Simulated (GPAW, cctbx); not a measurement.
# W with Ti on a W site: deformation density and structure factors from DFT

Question: by how much does bonding change the X-ray structure factors of W with Ti on a W site, and what does a routine refinement make of it?

The cell is our own: W with Ti on a W site, neutral, in a cell of 16 atoms, repeated periodically, so this is a dense ordered array of defects; cell and atoms are relaxed. All numbers below are calculated.

### 1. Relax the structure

The density hangs on the geometry, so cell and atoms are relaxed first, with the symmetry held. The cutoff is set higher than for the density because stress converges slowly with plane waves.

Settings: GPAW 26.7.0, PBE, 570 eV, 2×2×2 k-points, Fermi–Dirac width 0.1 eV, BFGS to 0.04 eV/Å.

```console
$ OMP_NUM_THREADS=1 mpirun -n 8 gpaw python run.py > gpaw.log
```

```text
BFGS:    0     -181.115282        0.259774
BFGS:    1     -181.124060        0.219379
BFGS:    2     -181.133582        0.145313
BFGS:    3     -181.134845        0.127717
BFGS:    4     -181.139191        0.021996
cell  6.3532 6.3532 6.3532  90.00 90.00 90.00
volume 256.432 A^3, largest force 0.013 eV/A, largest stress 0.02 GPa
```

After 4 steps the volume has changed by -0.8 % and the energy by -0.024 eV; the largest stress left is 0.02 GPa. It took 4 min on 8 cores of Arm Neoverse N1 (shared host), peak memory 2.5 GiB.

Shortest distances after relaxation: W–W 2.740 Å, Ti–W 2.762 Å, Ti–Ti 6.353 Å.

Relaxed structure: Pm-3m (no. 221), a = 6.3532 Å, b = 6.3532 Å, c = 6.3532 Å, α = 90.00°, β = 90.00°, γ = 90.00°.

```
atom  mult.       x       y       z
  W1      8  0.2510  0.2510  0.2510
  W2      3       0       0     1/2
  W3      3       0     1/2     1/2
  W4      1     1/2     1/2     1/2
 Ti1      1       0       0       0
```

### 2. The all-electron density

X-rays see the whole electron density, so the PAW density is rebuilt with its core regions. Subtracting spherical free atoms from the same code cancels the cores and leaves the deformation density Δρ, the part due to bonding.

Settings: PBE, 450 eV, 3×3×3 k-points, Fermi–Dirac width 0.1 eV; supercell of 16 atoms.

```console
$ OMP_NUM_THREADS=1 mpirun -n 8 gpaw python run.py > gpaw.log
```

```text
|iter:   1|       0s | -184.819505 | +0.08 |       |
|iter:   2|       2s | -184.150494 | -1.94 | -1.23 |
|iter:   3|       4s | -189.550279 | -0.47 | -1.26 |
...
|iter:  14|      25s | -181.127270c| -6.15 | -4.07c|
|iter:  15|      27s | -181.127281c| -7.00 | -4.87c|
|iter:  16|      29s | -181.127275c| -7.97c| -5.08c|
```

```text
grid (64, 64, 64)  electrons 1132.000  moved by bonding 4.876 e
deformation density beyond 0.5 A of the nuclei: max 0.089, min -0.227 e/A^3
```

Deformation density in a plane through the shortest contact of the Ti atom at the origin, in 0.01 e/Å³ (clipped at ±99); x from -1.6 to 4.4 Å, y from 2.4 down to -2.4 Å:

```text
  .   0   1   5   0   2   .   .  -1   1   5   0   2   .   .   0
-17 -14   0   4   0  -1   7 -17 -14   0   4  -1  -1   5 -20 -13
 -6  -5   1   4   3   1  -1  -6  -3   2   4   4   3   0  -7  -4
  3   2   2   1   2   2   2   2   3   1   0   2   5   4   3   2
  3   3  -1  -7  -2   1   1   3   2  -6 -15  -3   1   1   4   2
  1   2  -2 -15   .   2  -1   2   1  -7 -17   .   1  -2   4   2
  1   2   1   .   .   .   1   2   1   3   .   .   .   3   5   4
  1   2  -1   1   . -16  -3   2   2  -2   1   . -17  -6   4   3
  2   4   1   1  -2  -7  -2   3   4   1   1  -4 -15  -5   3   4
  3   2   2   2   2   1   2   2   3   5   5   2  -1   1   2   3
 -3  -6  -1   1   2   4   2  -4  -6   0   3   4   4   1  -5  -6
-13 -18   6   0   0   4   0 -14 -18   5  -2   0   4  -1 -15 -16
 -1   .   .   1   0   5   2   0   .   .   2   0   5   1   0   .
```

Atoms in or within 0.15 Å of the plane: W (2.8, 0.0), Ti (0.0, 0.0) Å. Dots mark points within about 0.45 Å of a nucleus; large values next to them are atomic features.

Along the shortest contact from the Ti atom at the map's origin, Ti–W at 2.76 Å, Δρ is +0.02 e/Å³ at the midpoint; the highest value on the line, +0.09, lies at the edge of the range, 0.5 Å from Ti, and is an atomic rather than a bond feature: little piles up between the atoms, as is usual in a metallic crystal, which this run finds. At the midpoints of other shortest contacts it is +0.06 (W–W, 2.74 Å) e/Å³. Point values carry grid noise of about 0.01 e/Å³. The run needed 16 iterations, 70 s.

Voronoi charges that stand out: Ti16 -0.139, W14 +0.040, W6 +0.026, W10 +0.026, W12 +0.026, W2 -0.005 e; medians by element: W +0.004, Ti -0.139 e.

### 3. Structure factors

The Fourier components of Δρ, added to those of the free atoms, give the static X-ray structure factors; the Mott–Bethe relation turns them into the Fourier components V of the potential that fast electrons feel.

```text
static structure factors of the conventional cell: F in electrons, V (Mott-Bethe) in volts
   h  k  l      d  |F| table  |F| free   |F| DFT   change   |V| free  |V| DFT  change %
   0  1  0  6.3532    54.569    54.502    54.417   -0.086     0.851    0.913      7.3
   0  1  1  4.4924    49.994    49.940    49.845   -0.096     0.735    0.769      4.7
   1  1  1  3.6680    49.065    49.043    48.975   -0.068     0.711    0.728      2.3
   0  2  0  3.1766    48.166    48.164    48.134   -0.029     0.684    0.689      0.8
   0  2  1  2.8412    44.240    44.245    44.206   -0.038     0.588    0.593      0.9
   1  2  1  2.5937    46.761    46.755    46.737   -0.018     0.633    0.636      0.3
   0  2  2  2.2462   928.600   927.165   924.948   -2.217    18.464   18.664      1.1
   1  2  2  2.1177    47.955    47.891    47.893    0.001     0.624    0.624     -0.0
   0  3  0  2.1177    36.025    35.982    35.859   -0.123     0.399    0.408      2.5
   0  3  1  2.0091    44.511    44.436    44.399   -0.037     0.551    0.553      0.5
   1  3  1  1.9156    43.963    43.876    43.829   -0.047     0.533    0.536      0.6
   2  2  2  1.8340    43.386    43.290    43.297    0.006     0.515    0.515     -0.1
   0  3  2  1.7621    51.500    51.380    51.398    0.018     0.647    0.646     -0.2
   1  3  2  1.6980    42.553    42.449    42.457    0.008     0.489    0.488     -0.1
```

The largest X-ray change is -2.22 e on 022, 0.2 % of |F|. For electrons V goes as (Z − F)/g², so a change of F counts against Z − F, which is small at low angle and wherever the atoms' terms cancel: |V| of 010 moves by +7.3 % (0.85 to 0.91 V) against -0.2 % in |F|. The tabulated Hartree–Fock atoms differ from the free DFT atoms by up to 1.44 e, so the choice of reference atom matters too.

The weak rows with an odd index exist only through the defect array; among them the largest relative change is on 030, which goes from 35.98 to 35.86 e (-0.3 %).

### 4. Refining ordinary atoms against data with bonding

Routine crystallography fits spherical atoms. To see the bias, intensities are simulated from tabulated atoms plus the DFT change ΔF, so that bonding alone can misfit (16830 reflections of the full sphere, merged to the counts below, to 0.4 Å, 0.5 % proportional noise plus counting noise, assumed isotropic U as listed, Δρ smeared by the mean U) and refined with cctbx over different ranges.

```csv
range,data,R1,GooF,U W1 (true 0.0051),U W2 (true 0.0051),U W3 (true 0.0051),U W4 (true 0.0051),largest shift (Å),"Δρ max, min (e/Å³)"
all data,482,0.0063,0.97,0.0051,0.0051,0.0051,0.0051,0.0000,"1.08, -0.90"
"low resolution, d > 0.84",71,0.0034,0.93,0.0050,0.0050,0.0051,0.0049,0.0002,"0.23, -0.19"
"high order, d < 0.75",391,0.0077,0.98,0.0051,0.0051,0.0051,0.0051,0.0001,"1.03, -0.79"
"occupancies free, d > 0.7",111,0.0039,0.98,0.0051,0.0051,0.0051,0.0050,0.0001,"0.43, -0.35"
```

With all data GooF is 0.97, so at this noise the bonding hardly shows; the top residual peak lies 1.32 Å from Ti and 1.44 Å from W, between them. No U is off by more than 3 s.u. at low resolution. With W1 held at 1 and the scale free, the other occupancies refine to W2 0.999(0.001), W3 1.000(0.001), W4 1.000(0.002) and Ti1 0.999(0.008), within three s.u. of full.

### 5. Answer

Bonding moves 4.88 e in the primitive cell of W with Ti on a W site and changes the structure factors of the conventional cell in the table above by at most 2.22 e (022, 0.2 %), and among reflections above 2 % of the strongest by up to 0.3 % (030). The bond at the defect, Ti–W, has Δρ = +0.02 e/Å³ at its midpoint, with no localised bond charge. With all data GooF is 0.97, so at this noise the bonding hardly shows. Limits: static density, frozen cores, no spin–orbit coupling; a small neutral cell, so defects interact.

[Outputs are excerpts: Python notices, other lines and further rows are left out; steps that failed or that the build refused (PBEsol, TPSS) are not shown.]

[Logs are printed without paths, hosts, clocks, repeated set-up lines and the standing remarks that a program may print on its own settings, such as how far it seeks lower states.]
